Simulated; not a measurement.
# SiC/Cd: a contact from a semiconductor to a metal, part 2 of 5

Is SiC/Cd a contact for electrons or for holes? The semiconductor is SiC zinc blende(111), undoped, with its far face capped by hydrogen, and the metal is Cd hcp(0001), in direct contact. After relaxation the nearest pair at the metal is Cd–Si at 3.07 Å, at a slant. The common net has a side of 3.097 Å, which strains the semiconductor by +0.0 % and the metal by +2.2 %, against typed lattice constants near PBE's. The first steps treat the bulk crystals alone.

PBE DFT, plane waves, PAW files (the session's first sound run).

So far. Step 2 (The strained electrode, 6 atoms, electrode SiC zinc …): Little changed from the start: no atom moved by 0.005 Å and no cell edge by 0.1 %.

### 4. Relaxing the interfaces

System of this step: SiC/Cd. The cell holds 18 atoms: 6 C, 6 Si, 5 Cd and 1 H. Its edges and angles: a = 3.097 Å, b = 3.097 Å, c = 42.411 Å, α = 90.0°, β = 90.0°, γ = 120.0°. Vacuum lies along c.

The bonds at the contact set its dipole, and with it the barrier heights, so the interface is relaxed first in a short slab. The dipole correction removes the field between the unlike outer faces.

input.yaml reads:

```yaml
crystal:
  lattice:
    - [3.097, 0.0, 0.0]
    - [-1.5485, 2.6820806755, 0.0]
    - [0.0, 0.0, 42.4110017481]
  atoms:
    - { symbol: C, position: [0.0, 0.0, 0.1886303004] }
    - { symbol: Si, position: [0.33333333, 0.66666667, 0.2035372058] }
    - { symbol: C, position: [0.33333333, 0.66666667, 0.2482579221] }
    - { symbol: Si, position: [0.66666667, 0.33333333, 0.2631648275] }
    - { symbol: C, position: [0.66666667, 0.33333333, 0.3078855437] }
    - { symbol: Si, position: [0.0, 0.0, 0.3227924491] }
    - { symbol: C, position: [0.0, 0.0, 0.3680637212] }
    - { symbol: Si, position: [0.33333333, 0.66666667, 0.3829706267] }
    - { symbol: C, position: [0.33333333, 0.66666667, 0.4276913429] }
    - { symbol: Si, position: [0.66666667, 0.33333333, 0.4425982483] }
    - { symbol: C, position: [0.66666667, 0.33333333, 0.4873189646] }
    - { symbol: Si, position: [0.0, 0.0, 0.50222587] }
    - { symbol: Cd, position: [0.33333333, 0.66666667, 0.546732127] }
    - { symbol: Cd, position: [0.0, 0.0, 0.6128915201] }
    - { symbol: Cd, position: [0.33333333, 0.66666667, 0.6790509133] }
    - { symbol: Cd, position: [0.0, 0.0, 0.7452103064] }
    - { symbol: Cd, position: [0.33333333, 0.66666667, 0.8113696996] }
    - { symbol: H, position: [0.0, 0.0, 0.1626936341] }
kpoints:
  mp_grid: { grid: [8, 8, 1] }
scf:
  occupations: { method: fermi_dirac, width: 0.1 }
  max_iter: 150
hamiltonian:
  xc: pbe
efield:
  axis: 3
  dipole_correction: true
relax:
  f_tol: 0.04
  max_steps: 60
output:
  forces: true
```

On the command line:

```bash
$ dft run input.yaml --threads 4 --pin off --max-ram 12288MiB --backend cpu --events-out ev --progress --plain --runs-dir out
```

Numbers of over 12 decimals in the logs are rounded to 6 here.

The log of the run:

```text
[...]
Crystal: 18 atoms, lattice volume = 352.283 Å³
Basis set: ecut = 420 eV, 6861 PW (Γ), exchange–correlation on 48×48×576 points (8 copies of the dense FFT grid, shifted against one another)
Bands: 93, of which v1, the nominal top of the filled ones, is band 75 counted from 1 (74 counted from 0)
Symmetry: 6 space group operations
[...]
k-points: 10 of 64 (time reversal used)
[...]
SCF iter   1: F=—  HF=-46609.513931 eV  |F-HF|=—  |Δ(HF+E_count)|=         —  Δρ=3.76e-3  dr2=2.12e0  ethr=1.77e-3  p=-0.074 e·Å  D=-3.81e-2 V/Å  ΔV_dip=1.61 eV  dr2_dipole=2.16e-1  V_vac-E_F(+/−)=3.70/2.09 eV  ⟨swp⟩=9.0  Hψ=4367  notcnv=0  defer=23
efield: sawtooth ramp at fractional position 0.9370 (placed from the atoms, in the widest stretch of the axis that holds none; the zero of the levels goes with the place), width 0.1000; the density the first Hamiltonian is built on has a dipole p = -0.074 e·Å; the dipole correction subtracts the counter field D = -3.81e-2 V/Å, which shifts the + side's vacuum level by +1.61 eV against the − side's; the planar-averaged density in the ramp window peaks in size at 8.0e-5 e/Å³
[...]
SCF iter   2: F=—  HF=-46609.582333 eV  |F-HF|=—  |Δ(HF+E_count)|=   6.84e-2  Δρ=5.36e-3  dr2=7.89e-1  ethr=1.42e-3  p=0.021 e·Å  D=1.08e-2 V/Å  ΔV_dip=-0.46 eV  dr2_dipole=4.18e-3  V_vac-E_F(+/−)=3.86/4.32 eV  ⟨swp⟩=3.1  Hψ=1297  notcnv=0  defer=64
[...]
SCF iter   8: F=-46609.452028 eV  HF=-46609.452028 eV  |F-HF|=3.51e-8  |Δ(HF+E_count)|=   5.14e-6  Δρ=2.16e-5  dr2=1.85e-6  ethr=2.68e-8  p=-0.034 e·Å  D=-1.75e-2 V/Å  ΔV_dip=0.74 eV  dr2_dipole=7.85e-8  V_vac-E_F(+/−)=3.79/3.05 eV  ⟨swp⟩=5.0  Hψ=2757  notcnv=0
WARN: efield: at this solve's end the planar-averaged density reaches 2.13e-5 e/Å³ inside the ramp window [0.9135, 0.0606] (bound 1e-5 e/Å³); the window's nearer edge stands 4.33 Å from this solve's nearest atom along the axis. Its work functions, free energy, forces, stress, dipole, levels and responses can be off, and this figure does not tell by how much. A short vacuum, a low `basis.ecutwfc` or `basis.ecutrho_ratio` and negative occupations (`scf.occupations.method`) can put density there. See the manual's quickstart, § The vacuum guard
SCF 1 converged in 8 iterations: F = -46609.452028 eV  dr2 = 1.85e-6
[...]
relax step   1: F+E_penalty+E_count = -46609.45202818 eV  Δ(F+E_penalty+E_count) = +0.000e0 eV  max|allowed force component| = 2.954e0 eV/Å  Δτ_max = 0.0000 Å  (8 SCF iters, dr2 threshold 4.00e-5 eV, accepted)
[...]
SCF iter   1: F=—  HF=-46609.996946 eV  |F-HF|=—  |Δ(HF+E_count)|=         —  Δρ=4.09e-3  dr2=7.07e-2  ethr=5.40e-5  p=-0.034 e·Å  D=-1.75e-2 V/Å  ΔV_dip=0.74 eV  dr2_dipole=7.39e-4  V_vac-E_F(+/−)=3.79/3.05 eV  ⟨swp⟩=1.8  Hψ=3521  notcnv=0  defer=59
efield: sawtooth ramp at fractional position 0.9370 (handed on by an earlier solve), width 0.1000; the density the first Hamiltonian is built on has a dipole p = -0.034 e·Å; the dipole correction subtracts the counter field D = -1.75e-2 V/Å, which shifts the + side's vacuum level by +0.74 eV against the − side's; the planar-averaged density in the ramp window peaks in size at 2.1e-5 e/Å³
[...]
SCF iter   2: F=—  HF=-46610.002841 eV  |F-HF|=—  |Δ(HF+E_count)|=   5.90e-3  Δρ=3.03e-3  dr2=1.11e-1  ethr=4.74e-5  p=-0.073 e·Å  D=-3.74e-2 V/Å  ΔV_dip=1.59 eV  dr2_dipole=2.42e-3  V_vac-E_F(+/−)=3.78/2.19 eV  ⟨swp⟩=3.1  Hψ=2271  notcnv=0  defer=58
[...]
SCF iter   7: F=-46609.976941 eV  HF=-46609.976944 eV  |F-HF|=2.93e-6  |Δ(HF+E_count)|=   1.13e-5  Δρ=3.19e-5  dr2=6.50e-6  ethr=6.10e-8  p=-0.040 e·Å  D=-2.08e-2 V/Å  ΔV_dip=0.88 eV  dr2_dipole=1.51e-7  V_vac-E_F(+/−)=3.77/2.89 eV  ⟨swp⟩=5.0  Hψ=2928  notcnv=0
[...]
SCF 2 converged in 7 iterations: F = -46609.976941 eV  dr2 = 6.50e-6
relax step   2: F+E_penalty+E_count = -46609.97694146 eV  Δ(F+E_penalty+E_count) = -5.249e-1 eV  max|allowed force component| = 1.314e0 eV/Å  Δτ_max = 0.1975 Å  (7 SCF iters, dr2 threshold 1.00e-4 eV, accepted)
SCF iter   1: F=—  HF=-46610.186589 eV  |F-HF|=—  |Δ(HF+E_count)|=         —  Δρ=3.28e-3  dr2=3.84e-2  ethr=5.16e-4  p=-0.040 e·Å  D=-2.08e-2 V/Å  ΔV_dip=0.88 eV  dr2_dipole=2.55e-4  V_vac-E_F(+/−)=3.77/2.89 eV  ⟨swp⟩=6.0  Hψ=2495  notcnv=0  defer=54
[...]
SCF iter   7: F=-46610.177808 eV  HF=-46610.177811 eV  |F-HF|=2.56e-6  |Δ(HF+E_count)|=   2.01e-5  Δρ=2.94e-5  dr2=5.99e-6  ethr=5.32e-8  p=-0.043 e·Å  D=-2.23e-2 V/Å  ΔV_dip=0.95 eV  dr2_dipole=1.86e-8  V_vac-E_F(+/−)=3.77/2.83 eV  ⟨swp⟩=5.0  Hψ=3045  notcnv=0
[...]
SCF 3 converged in 7 iterations: F = -46610.177808 eV  dr2 = 5.99e-6
relax step   3: F+E_penalty+E_count = -46610.17780797 eV  Δ(F+E_penalty+E_count) = -2.009e-1 eV  max|allowed force component| = 3.202e-1 eV/Å  Δτ_max = 0.1948 Å  (7 SCF iters, dr2 threshold 1.00e-4 eV, accepted)
[...]
relax step   4: F+E_penalty+E_count = -46610.23614189 eV  Δ(F+E_penalty+E_count) = -5.833e-2 eV  max|allowed force component| = 1.100e-1 eV/Å  Δτ_max = 0.2000 Å  (10 SCF iters, dr2 threshold 6.41e-6 eV, accepted)
SCF iter   1: F=—  HF=-46610.237386 eV  |F-HF|=—  |Δ(HF+E_count)|=         —  Δρ=7.15e-4  dr2=2.78e-3  ethr=3.05e-6  p=-0.047 e·Å  D=-2.42e-2 V/Å  ΔV_dip=1.03 eV  dr2_dipole=4.23e-5  V_vac-E_F(+/−)=3.88/2.86 eV  ⟨swp⟩=3.6  Hψ=2032  notcnv=0  defer=66
[...]
SCF iter   8: F=-46610.237036 eV  HF=-46610.237036 eV  |F-HF|=2.73e-8  |Δ(HF+E_count)|=   2.54e-8  Δρ=2.62e-6  dr2=2.43e-8  ethr=6.71e-11  p=-0.048 e·Å  D=-2.46e-2 V/Å  ΔV_dip=1.04 eV  dr2_dipole=4.40e-10  V_vac-E_F(+/−)=3.88/2.84 eV  ⟨swp⟩=5.0  Hψ=3092  notcnv=0
[...]
SCF 5 converged in 8 iterations: F = -46610.237036 eV  dr2 = 2.43e-8
relax step   5: F+E_penalty+E_count = -46610.23703591 eV  Δ(F+E_penalty+E_count) = -8.940e-4 eV  max|allowed force component| = 5.081e-3 eV/Å  Δτ_max = 0.0170 Å  (8 SCF iters, accepted)
SCF converged after 8 iterations
Free energy (F): -46610.237036 eV
[...]
Internal energy: -46610.179100 eV  (E = F + TS)
E sigma→0 (E₀):  -46610.208068 eV
Entropy (-TS):   -0.057936 eV (-3.219 meV/atom)
Fermi energy:    7.189371 eV
Dipole field:    D = -0.024628 V/Å  (p = -0.047947 e·Å, saw-weighted, corrected)
Work function:   Φ+ = 3.8805 eV   Φ− = 2.8364 eV
Levels:          The Fermi level and band energies are counted from a zero that moves with the ramp; work functions are not
Vacuum region:   at the solve's end the planar-averaged density reaches 1.16e-5 e/Å³ inside the ramp window [0.9135, 0.0606] (bound 1e-5 e/Å³)
[...]
--- Forces (eV/Å), atoms counted from 1 ---
  atom   1  C      0.00000000    -0.00000000     0.00011121
  atom   2  Si     0.00000000     0.00000000    -0.00065880
  atom   3  C      0.00000000    -0.00000000    -0.00064132
  atom   4  Si     0.00000000     0.00000000    -0.00037331
  atom   5  C      0.00000000    -0.00000000    -0.00033835
  atom   6  Si     0.00000000     0.00000000    -0.00120184
  atom   7  C      0.00000000    -0.00000000     0.00032801
  atom   8  Si     0.00000000     0.00000000    -0.00112728
  atom   9  C      0.00000000    -0.00000000     0.00402485
  atom  10  Si     0.00000000     0.00000000    -0.00506935
  atom  11  C      0.00000000    -0.00000000     0.00012514
  atom  12  Si     0.00000000     0.00000000     0.00045508
  atom  13  Cd     0.00000000     0.00000000     0.00098458
  atom  14  Cd     0.00000000     0.00000000     0.00092159
  atom  15  Cd     0.00000000    -0.00000000     0.00165253
  atom  16  Cd     0.00000000     0.00000000    -0.00217713
  atom  17  Cd     0.00000000    -0.00000000     0.00405620
  atom  18  H      0.00000000     0.00000000    -0.00086234
  max |Σ_I F_I| component: 2.09e-4 eV/Å
--- Relaxed structure (5 steps of the walk, 5 accepted, 0 SCFs on fresh bases) ---
  F+E_penalty+E_count = -46610.23703591 eV   max|allowed force component| = 5.081e-3 eV/Å
  atoms:
    - { symbol: C, position: [2.8673934930267456e-17, -4.6975936698252595e-17, 0.188577] }
    - { symbol: Si, position: [0.333333, 0.666667, 0.202634] }
    - { symbol: C, position: [0.333333, 0.666667, 0.247324] }
    - { symbol: Si, position: [0.666667, 0.333333, 0.262254] }
    - { symbol: C, position: [0.666667, 0.333333, 0.306964] }
    - { symbol: Si, position: [2.6873163030174285e-17, -4.749044295542207e-17, 0.321860] }
    - { symbol: C, position: [2.5755184690106088e-17, -4.78098653382987e-17, 0.366585] }
    - { symbol: Si, position: [0.333333, 0.666667, 0.381457] }
    - { symbol: C, position: [0.333333, 0.666667, 0.426224] }
    - { symbol: Si, position: [0.666667, 0.333333, 0.441042] }
    - { symbol: C, position: [0.666667, 0.333333, 0.485933] }
    - { symbol: Si, position: [2.622138945100397e-17, -4.767666397804216e-17, 0.500975] }
    - { symbol: Cd, position: [0.333333, 0.666667, 0.559789] }
    - { symbol: Cd, position: [4.38526207335379e-17, -4.263916932588961e-17, 0.620249] }
    - { symbol: Cd, position: [0.333333, 0.666667, 0.680765] }
    - { symbol: Cd, position: [2.191501780522183e-17, -4.8907055876837055e-17, 0.741857] }
    - { symbol: Cd, position: [0.333333, 0.666667, 0.806100] }
    - { symbol: H, position: [2.838469946549234e-17, -4.705857540247406e-17, 0.162499] }
```

It took 33 s on 4 threads of Arm Neoverse V2, shared host; peak memory 1 GiB.

The steps of the relaxation:

| step | energy less that of the first step (eV) | largest force component (eV/Å) |
| --- | --- | --- |
| 1 | 0.0000 | 2.9536 |
| 2 | -0.5249 | 1.3137 |
| 3 | -0.7258 | 0.3202 |
| 4 | -0.7841 | 0.1100 |
| 5 | -0.7850 | 0.0051 |

Forces are held to the 6 operations that the run works with; a distortion that breaks them can't arise in this run.

The atoms that moved most (Å):

```csv
atom,dx,dy,dz,length
Cd13,0.000,0.000,0.554,0.554
Cd14,0.000,0.000,0.312,0.312
Cd17,0.000,0.000,-0.224,0.224
Cd16,0.000,0.000,-0.142,0.142
Cd15,0.000,0.000,0.073,0.073
Si10,0.000,0.000,-0.066,0.066
Si8,0.000,0.000,-0.064,0.064
C7,0.000,0.000,-0.063,0.063
```

Final coordinates:

```cif
data_structure
_symmetry_space_group_name_H-M 'P 1'
_symmetry_Int_Tables_number 1
_cell_length_a 3.0970
_cell_length_b 3.0970
_cell_length_c 42.4110
_cell_angle_alpha 90.000
_cell_angle_beta 90.000
_cell_angle_gamma 120.000
_cell_volume 352.28
loop_
_atom_site_label
_atom_site_type_symbol
_atom_site_fract_x
_atom_site_fract_y
_atom_site_fract_z
_atom_site_occupancy
C1 C 0.00000 0.00000 0.18858 1
Si2 Si 0.33333 0.66667 0.20263 1
C3 C 0.33333 0.66667 0.24732 1
Si4 Si 0.66667 0.33333 0.26225 1
C5 C 0.66667 0.33333 0.30696 1
Si6 Si 0.00000 0.00000 0.32186 1
C7 C 0.00000 0.00000 0.36659 1
Si8 Si 0.33333 0.66667 0.38146 1
C9 C 0.33333 0.66667 0.42622 1
Si10 Si 0.66667 0.33333 0.44104 1
C11 C 0.66667 0.33333 0.48593 1
Si12 Si 0.00000 0.00000 0.50097 1
Cd13 Cd 0.33333 0.66667 0.55979 1
Cd14 Cd 0.00000 0.00000 0.62025 1
Cd15 Cd 0.33333 0.66667 0.68076 1
Cd16 Cd 0.00000 0.00000 0.74186 1
Cd17 Cd 0.33333 0.66667 0.80610 1
H18 H 0.00000 0.00000 0.16250 1
```

This step gave:

```yaml
free_energy: -46610.2370 eV
fermi_energy: 7.189 eV
```

The largest force component on a free atom ends at 0.0051 eV/Å. At one or more of this run's solves the program warned of density in the dipole ramp over its bound, where dipole, forces and levels can be off.

[end of part 2 of 5]

[Logs are printed without paths, hosts, clocks, repeated set-up lines and the standing remarks that a program may print on its own settings, such as how far it seeks lower states.]

[Hosts, paths, dates, database ids (printed as entryN), source tags and the programs' standing remarks are cut or masked in the printed files.]
